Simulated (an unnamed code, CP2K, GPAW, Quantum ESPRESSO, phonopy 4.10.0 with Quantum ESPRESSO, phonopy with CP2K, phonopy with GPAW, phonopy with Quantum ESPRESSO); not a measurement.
# SiPbS3 (Pm-3m): modes at Γ in several programs

Aim: the zone-centre modes of SiPbS3 (Pm-3m) from the forces on displaced atoms, in more than one program.

Main program and level: Quantum ESPRESSO 7.5; DFT LDA, scalar-relativistic, plane waves, JTH PAW pseudopotentials (first level).

The structure was built from a prototype and need not be the compound's stable phase.

**1. The structure**

Symmetry: Pm-3m, No. 221, cubic system. The conventional cell has a = 4.346 Å, b = 4.346 Å, c = 4.346 Å, α = 90.00°, β = 90.00°, γ = 90.00°. Pb has 12 S at 3.07 Å nearest. Nearest to Si lie 6 S at 2.17 Å. Nearest to S lie 2 Si at 2.17 Å and 4 Pb at 3.07 Å. Farther neighbours and most contacts between anions are not listed.

**2. A probe with smearing**

A cheap run with smearing and empty bands tells whether the crystal has a gap, which sets the smearing width and the k meshes later on.

This step: DFT LDA, scalar-relativistic, plane waves, PAW; PAW set soft_1 (unnamed code).

input.yaml reads:

```yaml
crystal:
  lattice:
    - [4.3456, 0.0, 0.0]
    - [0.0, 4.3456, 0.0]
    - [0.0, 0.0, 4.3456]
  atoms:
    - { symbol: Pb, position: [0.0, 0.0, 0.0] }
    - { symbol: Si, position: [0.5, 0.5, 0.5] }
    - { symbol: S, position: [0.5, 0.5, 0.0] }
    - { symbol: S, position: [0.5, 0.0, 0.5] }
    - { symbol: S, position: [0.0, 0.5, 0.5] }
kpoints:
  mp_grid: { grid: [4, 4, 4] }
hamiltonian:
  xc: lda
  pseudopotentials: { kind: paw, paw: { folder: soft_1 }, xc_functional: pbe }
scf:
  occupations: { method: gaussian, width: 0.1 }
output:
  forces: true
  stress: true
  eigenvalues: true
```

Started as:

```sh
dft run input.yaml --threads 4 --pin off --max-ram 9216MiB --backend cpu --events-out ev --progress --plain --runs-dir out
```

Numbers of over 12 decimals in the logs are rounded to 6 here.

Log:

```text
Engine: dft, x86_64-unknown-linux-gnu
Pseudopotentials: kind: paw
Pseudopotential: Pb, paw, valence charge 14, recommended cutoff 420 eV (normal), soft_1/Pb.paw
Pseudopotential: Si, paw, valence charge 4, recommended cutoff 420 eV (normal), soft_1/Si.paw
Pseudopotential: S, paw, valence charge 6, recommended cutoff 420 eV (normal), soft_1/S.paw
Functional definition: SPW92
  exchange = slater_x
  correlation = pw_c
Crystal: 5 atoms, lattice volume = 82.063 Å³
Basis set: ecut = 420 eV, 1575 PW (Γ)
Bands: 23, of which v1, the nominal top of the filled ones, is band 18 counted from 1 (17 counted from 0)
Symmetry: 48 space group operations
Space group: Pm-3m (ITA 221), of the structure as read, at distance tolerance 4.3e-5 Å
k-points: 10 of 64
Non-local potential: Pb, projectors of the file, l = 0: 2, l = 1: 2, l = 2: 2, l = 3: 1
Non-local potential: Si, projectors of the file, l = 0: 2, l = 1: 2, l = 2: 1
[...]
--- Forces (eV/Å), atoms counted from 1 ---
  atom   1  Pb     0.00000000    -0.00000000    -0.00000000
  atom   2  Si     0.00000000    -0.00000000     0.00000000
  atom   3  S      0.00000000     0.00000000    -0.00000000
  atom   4  S      0.00000000    -0.00000000     0.00000000
  atom   5  S      0.00000000    -0.00000000     0.00000000
  max |Σ_I F_I| component: 1.47e-29 eV/Å
--- Stress (GPa, compression-positive) ---
       14.483587       0.000000       0.000000
        0.000000      14.483587       0.000000
        0.000000       0.000000      14.483587
  P = ⅓ Tr σ = 14.4836 GPa (144.836 kbar)
--- Band table (eV; the first three rows and the last of 10) ---
  k-point 0: bands = [... 14 lower, 9.2691, 9.4974, 9.4974, 9.4974, 9.6420, 14.8334, 14.8334, 14.8334, ... 1 higher]
  k-point 1: bands = [... 14 lower, 8.2650, 9.0767, 9.6490, 9.6490, 12.0107, 14.3082, 14.9875, 15.5327, ... 1 higher]
  k-point 2: bands = [... 14 lower, 8.7258, 9.9353, 9.9472, 9.9472, 11.1327, 14.7370, 14.7370, 14.7881, ... 1 higher]
  k-point 9: bands = [... 14 lower, 8.9293, 11.6447, 11.6447, 11.6447, 13.7823, 13.7823, 13.7823, 16.8381, ... 1 higher]
[key lines of the parts left out:]
SCF converged after 7 iterations
Free energy (F): -14822.308642 eV
Fermi energy:    11.383424 eV
```

Run time: 1.9 s. Hardware: 4 threads of Intel Xeon at 2.50GHz (Skylake/Cascade Lake), shared host; peak memory 0.34 GiB.

Numbers from this step:

* pressure: 14.48 GPa
* volume per atom: 16.41 Å³
* gap on the k-mesh: 0 eV

No gap opens on this mesh, so smearing is kept; the start stands at 14 GPa.

**3. The level's own cell, Quantum ESPRESSO LDA**

A level has its own equilibrium cell, which is sought here; levels that aren't relaxed below take the first one's cell. Plane waves with JTH PAW potentials: the basis doesn't move with the atoms and converges with the cutoff.

This step: DFT LDA, scalar-relativistic, plane waves, JTH PAW pseudopotentials (Quantum ESPRESSO 7.5).

relax.py reads:

```python
import os
import numpy as np
from ase.io import read, write
from ase.calculators.espresso import Espresso, EspressoProfile
from ase.constraints import FixSymmetry
from ase.optimize import BFGS
from ase.filters import FrechetCellFilter

def calculator(label):
    return Espresso(profile=EspressoProfile(command='mpirun -n 4 pw.x -nk 4', pseudo_dir=os.path.abspath('pseudo')), directory=label,
                    pseudopotentials={'Pb': 'Pb.upf', 'Si': 'Si.upf', 'S': 'S.upf'}, kpts=(8, 8, 8),
                    input_data=dict(ecutwfc=54.0, ecutrho=270.0, occupations='smearing', smearing='fd', degauss=0.00735, conv_thr=1e-10,
                                    mixing_beta=0.7, electron_maxstep=200, tprnfor=True, tstress=True))

atoms = read('POSCAR')
atoms.set_constraint(FixSymmetry(atoms, symprec=1e-3))
atoms.calc = calculator('relax')
opt = BFGS(FrechetCellFilter(atoms), trajectory='relax.traj')
if not opt.run(fmax=0.002, steps=80):
    raise RuntimeError('relaxation not converged')
print('cell', atoms.cell.cellpar().round(4), 'volume per atom', round(atoms.get_volume() / len(atoms), 4))
```

POSCAR reads:

```
Pb Si S 
 1.0000000000000000
     4.3456000000000001    0.0000000000000000    0.0000000000000000
     0.0000000000000000    4.3456000000000001    0.0000000000000000
     0.0000000000000000    0.0000000000000000    4.3456000000000001
 Pb  Si  S  
   1   1   3
Direct
  0.0000000000000000  0.0000000000000000  0.0000000000000000
  0.5000000000000000  0.5000000000000000  0.5000000000000000
  0.5000000000000000  0.5000000000000000  0.0000000000000000
  0.5000000000000000  0.0000000000000000  0.5000000000000000
  0.0000000000000000  0.5000000000000000  0.5000000000000000
```

Started as:

```sh
python relax.py
```

Log:

```text
[clock times left out]
Step          Energy          fmax
BFGS:    0   -14753.917827        1.567415
BFGS:    1   -14754.018370        1.388811
BFGS:    2   -14754.418743        0.158344
BFGS:    3   -14754.426073        0.022873
BFGS:    4   -14754.426447        0.000551
cell [ 4.5435  4.5435  4.5435 90.     90.     90.    ] volume per atom 18.759
```

Relaxation path:

| step | energy less that of the first step (eV) | volume (Å³) |
| --- | --- | --- |
| 1 | 0.0000 | 82.06 |
| 2 | -0.1005 | 83.17 |
| 3 | -0.5009 | 92.33 |
| 4 | -0.5082 | 93.58 |
| 5 | -0.5086 | 93.79 |

| conventional cell, symmetrised | before | after | change |
| --- | --- | --- | --- |
| a (Å) | 4.346 | 4.544 | +4.6 % |
| b (Å) | 4.346 | 4.544 | +4.6 % |
| c (Å) | 4.346 | 4.544 | +4.6 % |
| volume (Å³/atom) | 16.41 | 18.76 | +14.3 % |

The relaxed structure:

```cif
data_structure
_symmetry_space_group_name_H-M 'P 1'
_symmetry_Int_Tables_number 1
_cell_length_a 4.5435
_cell_length_b 4.5435
_cell_length_c 4.5435
_cell_angle_alpha 90.000
_cell_angle_beta 90.000
_cell_angle_gamma 90.000
_cell_volume 93.79
loop_
_atom_site_label
_atom_site_type_symbol
_atom_site_fract_x
_atom_site_fract_y
_atom_site_fract_z
_atom_site_occupancy
Pb1 Pb 0.00000 0.00000 0.00000 1
Si2 Si 0.50000 0.50000 0.50000 1
S3 S 0.50000 0.50000 0.00000 1
S4 S 0.50000 0.00000 0.50000 1
S5 S 0.00000 0.50000 0.50000 1
```

Numbers from this step:

```yaml
volume_per_atom: 18.76 Å³
```

The cutoff is raised for this step, since the stress converges more slowly than the forces and a low one would shrink the cell.

**4. Forces on displaced atoms, Quantum ESPRESSO LDA (own cell)**

At the zone centre all cells move alike, so single atoms of the unit cell are moved, by 0.02 Å along the few directions that symmetry leaves unlike.

forces.py reads:

```python
import os
import numpy as np
from ase.io import read, write
from ase.calculators.espresso import Espresso, EspressoProfile
from glob import glob

def calculator(label):
    return Espresso(profile=EspressoProfile(command='mpirun -n 4 pw.x -nk 4', pseudo_dir=os.path.abspath('pseudo')), directory=label,
                    pseudopotentials={'Pb': 'Pb.upf', 'Si': 'Si.upf', 'S': 'S.upf'}, kpts=(8, 8, 8),
                    input_data=dict(ecutwfc=40.0, ecutrho=200.0, occupations='smearing', smearing='fd', degauss=0.00735, conv_thr=1e-10,
                                    mixing_beta=0.7, electron_maxstep=200, tprnfor=True, tstress=False))

forces = []
for name in sorted(glob('POSCAR-*')):
    atoms = read(name, format='vasp')
    atoms.calc = calculator(name.replace('POSCAR', 'disp'))
    forces.append(atoms.get_forces())
    print(name, 'energy', round(atoms.get_potential_energy(), 6), 'eV  largest force', round(float(abs(forces[-1]).max()), 5), 'eV/A', flush=True)
np.save('forces.npy', np.array(forces))
```

POSCAR reads:

```
Pb Si S 
 1.0000000000000000
     4.5435250000000016    0.0000000000000000    0.0000000000000000
     0.0000000000000000    4.5435250000000016    0.0000000000000000
     0.0000000000000000    0.0000000000000000    4.5435250000000016
 Pb  Si  S  
   1   1   3
Direct
  0.0000000000000000  0.0000000000000000  0.0000000000000000
  0.5000000000000000  0.5000000000000000  0.5000000000000000
  0.5000000000000000  0.5000000000000000  0.0000000000000000
  0.5000000000000000  0.0000000000000000  0.5000000000000000
  0.0000000000000000  0.5000000000000000  0.5000000000000000
```

displace.py reads:

```python
import phonopy
from phonopy.interface.calculator import read_crystal_structure, write_supercells_with_displacements

cell, info = read_crystal_structure('POSCAR', interface_mode='vasp')
ph = phonopy.Phonopy(cell, supercell_matrix=[1, 1, 1], primitive_matrix='P')
ph.generate_displacements(distance=0.02)
write_supercells_with_displacements('vasp', ph.supercell, ph.supercells_with_displacements)
ph.save('phonopy_disp.yaml')
print(len(ph.supercells_with_displacements), 'displaced supercells of', len(ph.supercell), 'atoms')
```

Started as:

```sh
python displace.py
python forces.py
```

Log:

```text
POSCAR-001 energy -14754.399382 eV  largest force 0.02759 eV/A
POSCAR-002 energy -14754.398768 eV  largest force 0.09171 eV/A
POSCAR-003 energy -14754.398277 eV  largest force 0.12915 eV/A
```

The largest force components lie between 0.028 and 0.13 eV/Å. The forces are taken at 40 Ry, well under the cutoff of the relaxation, so they carry a larger basis error.

**5. From forces to phonons, Quantum ESPRESSO LDA (own cell)**

Forces over shifts give the constants, symmetry fills in the rest, and the drift of the forces is removed so that the acoustic modes vanish at Γ.

phonons.py reads:

```python
import numpy as np
import phonopy

ph = phonopy.load('phonopy_disp.yaml', produce_fc=False, is_nac=False)
f = np.load('forces.npy')
ph.forces = f - f.mean(axis=1, keepdims=True)
ph.produce_force_constants()
ph.symmetrize_force_constants()
ph.run_qpoints([[0, 0, 0]])
print('THz', np.round(ph.qpoints.frequencies[0], 3))
ph.set_irreps([0, 0, 0], degeneracy_tolerance=0.05)
ph.show_irreps()
```

Started as:

```sh
python phonons.py
```

Log:

```text
THz [-4.368 -4.368 -4.368 -2.747 -2.747 -2.747 -0.811 -0.811 -0.811 -0.
  0.     0.     9.849  9.849  9.849]

-------------------------------
  Irreducible representations
-------------------------------
q-point: [0. 0. 0.]
Point group: m-3m
Point group at q-point: m-3m

Original rotation matrices:

     1         2         3         4         5         6
 --------  --------  --------  --------  --------  --------
  1  0  0  -1  0  0   0 -1  0   0  1  0  -1  0  0   1  0  0
  0  1  0   0 -1  0   1  0  0  -1  0  0   0 -1  0   0  1  0
  0  0  1   0  0 -1   0  0  1   0  0 -1   0  0  1   0  0 -1

     7         8         9        10        11        12
 --------  --------  --------  --------  --------  --------
  0  1  0   0 -1  0   1  0  0  -1  0  0   0 -1  0   0  1  0
 -1  0  0   1  0  0   0 -1  0   0  1  0  -1  0  0   1  0  0
  0  0  1   0  0 -1   0  0 -1   0  0  1   0  0 -1   0  0  1

    13        14        15        16        17        18
 --------  --------  --------  --------  --------  --------
 -1  0  0   1  0  0   0  1  0   0 -1  0   0  0  1   0  0 -1
  0  1  0   0 -1  0   1  0  0  -1  0  0   1  0  0  -1  0  0
  0  0 -1   0  0  1   0  0 -1   0  0  1   0  1  0   0 -1  0

    19        20        21        22        23        24
 --------  --------  --------  --------  --------  --------
  0  0  1   0  0 -1   0  0  1   0  0 -1   0  0  1   0  0 -1
  0 -1  0   0  1  0  -1  0  0   1  0  0   0  1  0   0 -1  0
  1  0  0  -1  0  0   0 -1  0   0  1  0  -1  0  0   1  0  0

    25        26        27        28        29        30
 --------  --------  --------  --------  --------  --------
  0  0 -1   0  0  1   0  0 -1   0  0  1   0  0 -1   0  0  1
  1  0  0  -1  0  0   0 -1  0   0  1  0  -1  0  0   1  0  0
  0 -1  0   0  1  0  -1  0  0   1  0  0   0  1  0   0 -1  0

    31        32        33        34        35        36
 --------  --------  --------  --------  --------  --------
  0  0 -1   0  0  1   0  1  0   0 -1  0   1  0  0  -1  0  0
[...]
37        38        39        40        41        42
 --------  --------  --------  --------  --------  --------
[...]
43        44        45        46        47        48
 --------  --------  --------  --------  --------  --------
[...]
Transformation matrix:

 1.000  0.000  0.000
 0.000  1.000  0.000
 0.000  0.000  1.000

Rotation matrices after transformation matrix:

     E         i        C4        S4       C4^2       sgh
 --------  --------  --------  --------  --------  --------
[...]
C4        S4       C4^2       sgh       C2        sgd
 --------  --------  --------  --------  --------  --------
[...]
C4^2       sgh       C2        sgd       C3        S6
 --------  --------  --------  --------  --------  --------
[...]
C2        sgd       C3        S6        C4        S4
 --------  --------  --------  --------  --------  --------
[...]
C3        S6        C2        sgd       C3        S6
 --------  --------  --------  --------  --------  --------
[...]
C4        S4        C3        S6        C4        S4
 --------  --------  --------  --------  --------  --------
[...]
0  1  0   0 -1  0   0  0  1   0  0 -1   0  0  1   0  0 -1
  1  0  0  -1  0  0   1  0  0  -1  0  0   0 -1  0   0  1  0

    C3        S6        C2        sgd       C3        S6
 --------  --------  --------  --------  --------  --------
  0 -1  0   0  1  0  -1  0  0   1  0  0   0 -1  0   0  1  0
  0  0  1   0  0 -1   0  0  1   0  0 -1   0  0 -1   0  0  1
 -1  0  0   1  0  0   0  1  0   0 -1  0   1  0  0  -1  0  0

    C2        sgd       C3        S6        C4        S4
 --------  --------  --------  --------  --------  --------
 -1  0  0   1  0  0   0  1  0   0 -1  0   1  0  0  -1  0  0
  0  0 -1   0  0  1   0  0 -1   0  0  1   0  0 -1   0  0  1
  0 -1  0   0  1  0  -1  0  0   1  0  0   0  1  0   0 -1  0

Character table:

  1 (  -4.368): T1u
    ( 3,   0.0) ( 3, 180.0) ( 1,   0.0) ( 1, 180.0) ( 1, 180.0) ( 1,   0.0)
    ( 1,   0.0) ( 1, 180.0) ( 1, 180.0) ( 1,   0.0) ( 1, 180.0) ( 1,   0.0)
    ( 1, 180.0) ( 1,   0.0) ( 1, 180.0) ( 1,   0.0) ( 0,   0.0) ( 0,   0.0)
    ( 1, 180.0) ( 1,   0.0) ( 0,   0.0) ( 0,   0.0) ( 1,   0.0) ( 1, 180.0)
    ( 0,   0.0) ( 0,   0.0) ( 1, 180.0) ( 1,   0.0) ( 0,   0.0) ( 0,   0.0)
    ( 1,   0.0) ( 1, 180.0) ( 0,   0.0) ( 0,   0.0) ( 1,   0.0) ( 1, 180.0)
    ( 0,   0.0) ( 0,   0.0) ( 1, 180.0) ( 1,   0.0) ( 0,   0.0) ( 0,   0.0)
    ( 1, 180.0) ( 1,   0.0) ( 0,   0.0) ( 0,   0.0) ( 1,   0.0) ( 1, 180.0)

  4 (  -2.747): T2u
    ( 3,   0.0) ( 3, 180.0) ( 1, 180.0) ( 1,   0.0) ( 1, 180.0) ( 1,   0.0)
    ( 1, 180.0) ( 1,   0.0) ( 1, 180.0) ( 1,   0.0) ( 1,   0.0) ( 1, 180.0)
    ( 1, 180.0) ( 1,   0.0) ( 1,   0.0) ( 1, 180.0) ( 0,   0.0) ( 0,   0.0)
    ( 1,   0.0) ( 1, 180.0) ( 0,   0.0) ( 0,   0.0) ( 1, 180.0) ( 1,   0.0)
    ( 0,   0.0) ( 0,   0.0) ( 1,   0.0) ( 1, 180.0) ( 0,   0.0) ( 0,   0.0)
    ( 1, 180.0) ( 1,   0.0) ( 0,   0.0) ( 0,   0.0) ( 1, 180.0) ( 1,   0.0)
    ( 0,   0.0) ( 0,   0.0) ( 1,   0.0) ( 1, 180.0) ( 0,   0.0) ( 0,   0.0)
    ( 1,   0.0) ( 1, 180.0) ( 0,   0.0) ( 0,   0.0) ( 1, 180.0) ( 1,   0.0)

  7 (  -0.811): T1u
[...]
10 (  -0.000): T1u
[...]
13 (   9.849): T1u
    ( 3,   0.0) ( 3, 180.0) ( 1,   0.0) ( 1, 180.0) ( 1, 180.0) ( 1,   0.0)
    ( 1,   0.0) ( 1, 180.0) ( 1, 180.0) ( 1,   0.0) ( 1, 180.0) ( 1,   0.0)
    ( 1, 180.0) ( 1,   0.0) ( 1, 180.0) ( 1,   0.0) ( 0,   0.0) ( 0,   0.0)
    ( 1, 180.0) ( 1,   0.0) ( 0,   0.0) ( 0,   0.0) ( 1,   0.0) ( 1, 180.0)
    ( 0,   0.0) ( 0,   0.0) ( 1, 180.0) ( 1,   0.0) ( 0,   0.0) ( 0,   0.0)
    ( 1,   0.0) ( 1, 180.0) ( 0,   0.0) ( 0,   0.0) ( 1,   0.0) ( 1, 180.0)
    ( 0,   0.0) ( 0,   0.0) ( 1, 180.0) ( 1,   0.0) ( 0,   0.0) ( 0,   0.0)
    ( 1, 180.0) ( 1,   0.0) ( 0,   0.0) ( 0,   0.0) ( 1,   0.0) ( 1, 180.0)
```

Numbers from this step:

```yaml
highest_optical_zone_centre_mode_no_lo_to_term: 328.5 cm⁻¹
lowest_optical_zone_centre_mode: -145.7 cm⁻¹
```

No LO-TO term; unit eigenvectors of the mass-weighted matrix. Modes at Γ, with each element's share of the kinetic energy (negative means imaginary):

| mode | frequency (cm⁻¹) | symmetry | Pb % | Si % | S % |
| --- | --- | --- | --- | --- | --- |
| 1 | -145.7 | T1u | 8 | 25 | 68 |
| 2 | -145.7 | T1u | 8 | 25 | 68 |
| 3 | -145.7 | T1u | 8 | 25 | 68 |
| 4 | -91.7 | T2u | 0 | 0 | 100 |
| 5 | -91.7 | T2u | 0 | 0 | 100 |
| 6 | -91.7 | T2u | 0 | 0 | 100 |
| 7 | -27.1 | T1u | 30 | 47 | 24 |
| 8 | -27.1 | T1u | 30 | 47 | 24 |
| 9 | -27.1 | T1u | 30 | 47 | 24 |
| 10 | 0.0 | T1u | 63 | 8 | 29 |
| 11 | 0.0 | T1u | 63 | 8 | 29 |
| 12 | 0.0 | T1u | 63 | 8 | 29 |
| 13 | 328.5 | T1u | 0 | 20 | 80 |
| 14 | 328.5 | T1u | 0 | 20 | 80 |
| 15 | 328.5 | T1u | 0 | 20 | 80 |

Displacements in mode 1 (-145.7 cm⁻¹), the largest set to 1:
```
Pb1  0.01 -0.07 -0.19
Si2  0.05 -0.34 -0.91
S3  -0.06  0.38  0.00
S4  -0.06  0.00  1.00
S5   0.00  0.38  1.00
```

Displacements in mode 15 (328.5 cm⁻¹), the largest set to 1:
```
Pb1  0.00 -0.01  0.00
Si2  0.00 -0.57 -0.11
S3   0.00 -0.23  0.19
S4   0.00  1.00 -0.04
S5   0.00 -0.23 -0.04
```

The lowest optical mode at Γ is imaginary, 146i cm⁻¹.

**6. The level's own cell, GPAW LDA**

A level has its own equilibrium cell, which is sought here; levels that aren't relaxed below take the first one's cell. Plane waves don't move with the atoms and converge with the cutoff; the PAW setups add fixed atomic parts.

This step: DFT LDA, scalar-relativistic, plane waves, GPAW PAW setups (GPAW 26.7.0).

relax.py reads:

```python
import os
import numpy as np
from ase.io import read, write
from gpaw import GPAW, PW, FermiDirac
from ase.constraints import FixSymmetry
from ase.optimize import BFGS
from ase.filters import FrechetCellFilter

def calculator(label):
    return GPAW(mode=PW(650), xc='LDA', kpts={'size': (8, 8, 8), 'gamma': True}, occupations=FermiDirac(0.1),
                convergence={'forces': 1e-4, 'density': 1e-7}, maxiter=200, txt=label + '.txt')

atoms = read('POSCAR')
atoms.set_constraint(FixSymmetry(atoms, symprec=1e-3))
atoms.calc = calculator('relax')
opt = BFGS(FrechetCellFilter(atoms), trajectory='relax.traj')
if not opt.run(fmax=0.002, steps=80):
    raise RuntimeError('relaxation not converged')
print('cell', atoms.cell.cellpar().round(4), 'volume per atom', round(atoms.get_volume() / len(atoms), 4))
```

POSCAR is that of step 4.

Started as:

```sh
mpirun -n 4 gpaw python relax.py
```

Log:

```text
[clock times left out]
Step          Energy          fmax
BFGS:    0      -25.742791        0.031222
BFGS:    1      -25.742842        0.028567
BFGS:    2      -25.743147        0.000151
cell [ 4.5483  4.5483  4.5483 90.     90.     90.    ] volume per atom 18.8181
cell [ 4.5483  4.5483  4.5483 90.     90.     90.    ] volume per atom 18.8181
cell [ 4.5483  4.5483  4.5483 90.     90.     90.    ] volume per atom 18.8181
cell [ 4.5483  4.5483  4.5483 90.     90.     90.    ] volume per atom 18.8181
```

Step by step:

| step | energy less that of the first step (eV) | volume (Å³) |
| --- | --- | --- |
| 1 | 0.0000 | 93.79 |
| 2 | -0.0001 | 93.82 |
| 3 | -0.0004 | 94.09 |

| conventional cell, symmetrised | before | after | change |
| --- | --- | --- | --- |
| a (Å) | 4.544 | 4.548 | +0.1 % |
| b (Å) | 4.544 | 4.548 | +0.1 % |
| c (Å) | 4.544 | 4.548 | +0.1 % |
| volume (Å³/atom) | 18.76 | 18.82 | +0.3 % |

Final coordinates:

```
CELL_PARAMETERS angstrom
4.54829 0.00000 0.00000
0.00000 4.54829 0.00000
0.00000 0.00000 4.54829
ATOMIC_POSITIONS crystal
Pb 0.00000 0.00000 0.00000
Si 0.50000 0.50000 0.50000
S 0.50000 0.50000 0.00000
S 0.50000 0.00000 0.50000
S 0.00000 0.50000 0.50000
```

Numbers from this step:

* volume per atom: 18.82 Å³

Its volume is 0.3 % above that of the first level. The cutoff is raised for this step, since the stress converges more slowly than the forces and a low one would shrink the cell.

[end of part 1 of 3]

[Host names and launcher messages were left out of these logs when they were recorded.]

[Logs are printed without paths, hosts, clocks, repeated set-up lines and the standing remarks that a program may print on its own settings, such as how far it seeks lower states.]

[Hosts, paths, dates, database ids (printed as entryN), source tags and the programs' standing remarks are cut or masked in the printed files.]
